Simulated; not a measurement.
# Magnetoresistance across the layers: Pt(100) / 2 Fe(100) / 1 Pt(100) / 2 Fe(100) / Pt(100), part 3 of 3

Wanted: ballistic GMR of Pt(100) / 2 Fe(100) / 1 Pt(100) / 2 Fe(100) / Pt(100) and its neighbours in thickness.

unnamed code; plane-wave DFT, PBE, PAW files, collinear spin; ballistic transport by layer matching (Landauer), zero bias; PAW set soft_1.

So far, lead conductance per cell (G₀): 2.05 in steps 2, 3, 6 and 7. Also absolute magnetization (μB): step 2 (parallel, 1-layer spacer) 12.9; step 3 (antiparallel, 1-layer spacer, alignment antiparallel) 12.5; step 6 (parallel, 2-layer spacer, spacer layers 2) 13.3; step 7 (antiparallel, 2-layer spacer, spacer layers 2, alignment antiparallel) 13.0.

In doubt: warnings of the run leave room for a lower electronic state (steps 2, 6), so energies may not be the lowest and differences between runs may mislead.

## Step 10: Parallel, 3-layer spacer, spacer layers 3

The spacer grows to 3 layers, parallel moments first.

This step: plane-wave DFT, PBE, PAW files, collinear spin; ballistic transport by layer matching (Landauer), zero bias; PAW set soft_1.

System of this step: Pt(100) / 2 Fe(100) / 3 Pt(100) / 2 Fe(100) / Pt(100). The cell holds 16 atoms: 12 Pt and 4 Fe. Cell: a = 2.773 Å, b = 2.773 Å, c = 29.656 Å, α = 90.0°, β = 90.0°, γ = 90.0°. It derives from Pt and Fe. Regions: lead, 9 atoms (9 Pt); films, 7 atoms (4 Fe and 3 Pt). The structure is stacked along c, and the current runs across the ab planes.

input.yaml

```yaml
crystal:
  lattice:
    - [2.7731313745, 0.0, 0.0]
    - [0.0, 2.7731313745, 0.0]
    - [0.0, 0.0, 29.6563479708]
  atoms:
    - { symbol: Pt, position: [0.0, 0.0, 0.0330603755] }
    - { symbol: Pt, position: [0.5, 0.5, 0.0991811265] }
    - { symbol: Pt, position: [0.0, 0.0, 0.1653018775] }
    - { symbol: Pt, position: [0.5, 0.5, 0.2314226285] }
    - { symbol: Fe, position: [0.0, 0.0, 0.2903018775], spin: 3.0 }
    - { symbol: Fe, position: [0.5, 0.5, 0.3419396245], spin: 3.0 }
    - { symbol: Pt, position: [0.0, 0.0, 0.4008188735] }
    - { symbol: Pt, position: [0.5, 0.5, 0.4669396245] }
    - { symbol: Pt, position: [0.0, 0.0, 0.5330603755] }
    - { symbol: Fe, position: [0.5, 0.5, 0.5919396245], spin: 3.0 }
    - { symbol: Fe, position: [0.0, 0.0, 0.6435773715], spin: 3.0 }
    - { symbol: Pt, position: [0.5, 0.5, 0.7024566205] }
    - { symbol: Pt, position: [0.0, 0.0, 0.7685773715] }
    - { symbol: Pt, position: [0.5, 0.5, 0.8346981225] }
    - { symbol: Pt, position: [0.0, 0.0, 0.9008188735] }
    - { symbol: Pt, position: [0.5, 0.5, 0.9669396245] }
magnetization:
  spin_polarized: true
kpoints:
  mp_grid: { grid: [15, 15, 1] }
hamiltonian:
  xc: pbe
  pseudopotentials: { kind: paw, paw: { folder: soft_1 } }
scf:
  occupations: { method: fermi_dirac, width: 0.05 }
output:
  transmission:
    leads: [[0, 1]]
    kmesh: [22, 22]
    e_range: [-0.27, 0.27]
    de: 0.036
  write_potential: true
  write_density: true
  volumetric_format: npy
```

Launch:

```sh
$ dft run input.yaml --threads 8 --pin off --max-ram 15360MiB --backend cpu --events-out ev --progress --plain --runs-dir out
```

Numbers of over 12 decimals in the logs are rounded to 6 here.

Output:

```text
[...]
Crystal: 16 atoms, lattice volume = 228.065 Å³
Basis set: ecut = 420 eV, 4543 PW (Γ)
Bands: 176, of which v1, the nominal top of the filled ones, is band 140 counted from 1 (139 counted from 0)
Symmetry: 16 space group operations
[...]
k-points: 36 of 225
[...]
Starting moments: Σ|m| = 12 μB on 4 of 16 sites
[...]
points     : 78, standing for a mesh of 22 x 22
[...]
filled         : 16.1 meV over the level at which it is neutral
    channels       : 1.935950e0 up, 1.969008e0 down
[...]
slowest decay  : 0.0087 /Å at (0.4545, 0.0909)
  junction   : crystal 0 to crystal 0, -0.70 to 27.00 Å
    transmission   : 6.463948e-1 up, 3.236658e-1 down
[...]
resistance     : 1.4266e-3 Ω µm² beyond half of each lead's own
[key lines of the parts left out:]
SCF converged after 20 iterations
Magnetization: 13.0095 μB (146.5048 up, 133.4952 down)
Free energy (F): -168219.052454 eV
Fermi energy:    22.333398 eV
```

The job ended after 3.3 min (8 threads of Intel Xeon at 2.70GHz, shared host; peak memory 3 GiB; 18 min of CPU time).

This step gave:

```yaml
free_energy: -168219.0525 eV
energy_at_zero_smearing: -168218.9587 eV
fermi_energy: 22.33 eV
magnetization: 13.01 μB
absolute_magnetization: 13.50 μB
step_of_the_lead_s_potential: 10.1 meV
lead_conductance_per_cell: 2.051 G₀
conductance_of_the_junction: 5.04e14 S/m²
junction_conductance_per_cell: 0.5003 G₀
estimated_errors_of_the_junction_s_conductance: 0, 0.1, 7.8, 9.9, 1.6 % (energy step, band edges, k-mesh, leads' steps, distance from neutral)
area_resistance_that_the_stack_adds_contact_term_taken_off_spin_by_spin: 1.427 fΩ m²
```

Per spin. Transmission, zone mean against energy, zero at the Fermi level:

| energy (eV) | T up | T down |
| --- | --- | --- |
| -0.270 | 0.933 | 0.253 |
| -0.234 | 0.897 | 0.296 |
| -0.198 | 0.900 | 0.311 |
| -0.162 | 0.916 | 0.310 |
| -0.126 | 0.876 | 0.287 |
| -0.090 | 0.808 | 0.335 |
| -0.054 | 0.702 | 0.350 |
| -0.018 | 0.656 | 0.347 |
| 0.018 | 0.646 | 0.324 |
| 0.054 | 0.628 | 0.309 |
| 0.090 | 0.623 | 0.339 |
| 0.126 | 0.617 | 0.344 |
| 0.162 | 0.613 | 0.333 |
| 0.198 | 0.631 | 0.343 |
| 0.234 | 0.652 | 0.382 |
| 0.270 | 0.665 | 0.397 |

The conductance of the junction is 5.0e14 S/m², 34 % over the 3.8e14 S/m² of the last finished run.

## Step 11: Antiparallel, 3-layer spacer, spacer layers 3, alignment antiparallel

The second film's moments are reversed.

Changes to input.yaml since step 10:

```diff
@@ -15,4 +15,4 @@
     - { symbol: Pt, position: [0.0, 0.0, 0.5330603755] }
-    - { symbol: Fe, position: [0.5, 0.5, 0.5919396245], spin: 3.0 }
-    - { symbol: Fe, position: [0.0, 0.0, 0.6435773715], spin: 3.0 }
+    - { symbol: Fe, position: [0.5, 0.5, 0.5919396245], spin: -3.0 }
+    - { symbol: Fe, position: [0.0, 0.0, 0.6435773715], spin: -3.0 }
     - { symbol: Pt, position: [0.5, 0.5, 0.7024566205] }
```

Output:

```text
[...]
Crystal: 16 atoms, lattice volume = 228.065 Å³
Basis set: ecut = 420 eV, 4543 PW (Γ)
Bands: 176, of which v1, the nominal top of the filled ones, is band 140 counted from 1 (139 counted from 0)
Symmetry: 8 space group operations
[...]
k-points: 36 of 225
[...]
Starting moments: Σ|m| = 12 μB on 4 of 16 sites
[...]
points     : 78, standing for a mesh of 22 x 22
[...]
filled         : 14.7 meV over the level at which it is neutral
    channels       : 1.969008e0 up, 1.969008e0 down
[...]
slowest decay  : 0.0266 /Å at (0.4545, 0.4091)
  junction   : crystal 0 to crystal 0, -0.70 to 27.00 Å
    transmission   : 3.840636e-1 up, 3.845163e-1 down
[...]
resistance     : 2.0836e-3 Ω µm² beyond half of each lead's own
[key lines of the parts left out:]
SCF converged after 21 iterations
Magnetization: 0.0000 μB (140.0000 up, 140.0000 down)
Free energy (F): -168219.052747 eV
Fermi energy:    22.334085 eV
```

Run time: 4.6 min. Hardware: 8 threads; peak memory 3.2 GiB; 28 min of CPU time.

This step gave:

```yaml
free_energy: -168219.0527 eV
energy_at_zero_smearing: -168218.9603 eV
absolute_magnetization: 13.11 μB
step_of_the_lead_s_potential: 8.4 meV
estimated_errors_of_the_lead_s_conductance: 0, 7.4, 2.9 % (band edges, k-mesh, distance from neutral)
lead_conductance_per_cell: 2.058 G₀
conductance_of_the_junction: 3.90e14 S/m²
junction_conductance_per_cell: 0.3868 G₀
estimated_errors_of_the_junction_s_conductance: 0.5, 0.9, 9, 10, 0.6 % (energy step, band edges, k-mesh, leads' steps, distance from neutral)
area_resistance_that_the_stack_adds_contact_term_taken_off_spin_by_spin: 2.084 fΩ m²
```

Per spin. Table of transmission, zone mean by energy, zero at the Fermi level:

```csv
energy (eV),T up,T down
-0.270,0.387,0.388
-0.234,0.379,0.381
-0.198,0.420,0.420
-0.162,0.435,0.435
-0.126,0.403,0.406
-0.090,0.414,0.415
-0.054,0.417,0.432
-0.018,0.371,0.372
0.018,0.384,0.385
0.054,0.373,0.374
0.090,0.423,0.422
0.126,0.399,0.398
0.162,0.384,0.383
0.198,0.357,0.356
0.234,0.360,0.360
0.270,0.371,0.370
```

The conductance of the junction is 3.9e14 S/m², 23 % under the 5.0e14 S/m² of the last finished run.

## Step 12: Cost and result by level

Times are for 8 threads of Intel Xeon at 2.70GHz, shared host. Results by setting:

| no. | spacer layers | alignment | conductance of the junction (S/m²) | magnetization (μB) | time | memory (GiB) |
| --- | --- | --- | --- | --- | --- | --- |
| 1 | 1 | parallel | 5.71e14 | 12.44 | 2.7 min | 2.4 |
| 2 | 1 | antiparallel | 4.05e14 | -1.40e-5 | 3.7 min | 2.5 |
| 3 | 2 | parallel | 5.14e14 | 12.80 | 3.2 min | 2.4 |
| 4 | 2 | antiparallel | 3.76e14 | -2.31e-6 | 3.5 min | 2.5 |
| 5 | 3 | parallel | 5.04e14 | 13.01 | 3.3 min | 3.0 |
| 6 | 3 | antiparallel | 3.90e14 | 3.71e-5 | 4.6 min | 3.2 |

## Step 13: Magnetoresistance, 3-layer spacer

This step: plane-wave DFT, PBE, PAW files, collinear spin; ballistic transport by layer matching (Landauer), zero bias; (parallel - antiparallel) / antiparallel conductance; PAW set soft_1.

This step gave:

```
parallel          : 5.04e14
antiparallel      : 3.90e14
magnetoresistance : 29.35 %
```

Parallel films pass 0.504 and antiparallel ones 0.390×10¹⁵ S/m², a magnetoresistance of 29 %: one spin passes both films easily only when they are parallel.

## Step 14: Coupling energy, 3-layer spacer

This step: plane-wave DFT, PBE, PAW files, collinear spin; ballistic transport by layer matching (Landauer), zero bias; (E parallel - E antiparallel) / 2A, printed in mJ/m^2; PAW set soft_1.

This step gave:

```yaml
e_parallel_less_e_antiparallel: 0.001558 eV
coupling_of_the_two_films: 1.623 mJ/m²
```

The antiparallel state lies lower, by 1.6 meV per cell.

## Step 15: Magnetoresistance against the spacer

This step: plane-wave DFT, PBE, PAW files, collinear spin; ballistic transport by layer matching (Landauer), zero bias; against the spacer's thickness; PAW set soft_1.

Magnetoresistance against spacer:

```csv
spacer (layers),magnetoresistance (%)
1.000,40.8
2.000,36.6
3.000,29.3
```

## Step 16: Coupling against the spacer

Coupling of the two films against spacer:

| spacer (layers) | coupling of the two films (mJ/m²) |
| --- | --- |
| 1.000 | 58.0 |
| 2.000 | 25.5 |
| 3.000 | 1.62 |

## Step 17: Outcome

- magnetoresistance, 1 spacer layers: 40.8 %
- magnetoresistance, 2 spacer layers: 36.6 %
- magnetoresistance, 3 spacer layers: 29.3 %
- E parallel less E antiparallel, 1 spacer layers: 55.7 meV
- E parallel less E antiparallel, 2 spacer layers: 24.5 meV
- E parallel less E antiparallel, 3 spacer layers: 1.56 meV

**Reading.** The ballistic magnetoresistance lies between 29 and 41 % over these spacers. The energy difference changes sign 0 times along the series. The cell repeats, so the films also couple across the lead, and with one k-point along the stack and this mesh differences under about 1 meV aren't converged. Interfaces are ideal and not relaxed. Spin-orbit coupling is left out, which matters for Pt. One magnetic start was tried for each arrangement, and the two spins conduct in parallel without mixing. The program's error estimates for the conductances, leads' steps apart, run from 6.3 to 9.7 %. The program's estimate of the error from the leads' steps alone runs to 81 %, although the steps are small; only longer leads would test it. Fe(100) is compressed by 3.3 % in plane to fit Pt(100), at its own atomic volume.

[Logs are printed without paths, hosts, clocks, repeated set-up lines and the standing remarks that a program may print on its own settings, such as how far it seeks lower states.]

[Hosts, paths, dates, database ids (printed as entryN), source tags and the programs' standing remarks are cut or masked in the printed files.]
